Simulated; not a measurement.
# A thicker film of CaSe (001) from two thinner ones

In a field along its normal an insulating film takes a dipole p. Written as a length, p/(ε₀AE), it should grow by 1 − 1/ε for each ångström added.

**Method.** Plane waves with PAW datasets (the program's set soft_2), PBEsol; rocksalt films relaxed at a bulk in-plane lattice constant near the measured one, then held in weak fields of both signs with a dipole correction (A is the cell's area, E the outer field).

```tsv
run	distance between the outer atoms (Å)	p/(ε₀AE) (Å)
3 units	5.929	7.842
5 units	11.794	12.681
8 units	20.574	?
```

**Question.** What value belongs in the row marked “?”, and how far can the other rows tell?

Two rows fix a line: slope = (12.681 − 7.842) / (11.794 − 5.929) = 0.8251, intercept 2.9499. That slope means ε = 1/(1 − 0.8251) = 5.72. At 20.574 it gives 0.8251 × 20.574 + 2.9499 = 19.926 Å, beyond the rows fitted. Rounding of the rows alone allows about ±0.004 Å there; two rows can't show whether the line holds.

The run itself gives 19.951 Å: a miss of +0.025 Å, or 0.1 % of the value. The length is met to within 1 %, though ε is more sensitive than the length: the two thickest films give ε = 5.81.

**Limits.** This is the electronic response alone. A unit is one step of the cut along the normal (a plane, a pair of planes or a cell), and the layers relax along it, away from their bulk spacing where the functional's lattice constant differs from the one held.

Measured cost of this study's runs, whether or not they are used above (PBEsol, CaSe, k-mesh 6×6×1, cutoff 420 eV), all on 4 threads of Arm Neoverse V1, shared host:

| run | atoms | runs | wall time |
| --- | --- | --- | --- |
| relaxation of atoms | 6 | 3 | 17 to 21 s each |
| SCF | 6 | 3 | 7.2 to 8 s each |
| relaxation of atoms | 10 | 3 | 39 to 50 s each |
| SCF | 10 | 3 | 17 to 18 s each |
| relaxation of atoms | 16 | 3 | 1.7 to 2.2 min each |
| SCF and DOS | 16 | 1 | 48 s |
| SCF | 16 | 2 | 48 to 50 s each |

[Logs are printed without paths, hosts, clocks, repeated set-up lines and the standing remarks that a program may print on its own settings, such as how far it seeks lower states.]
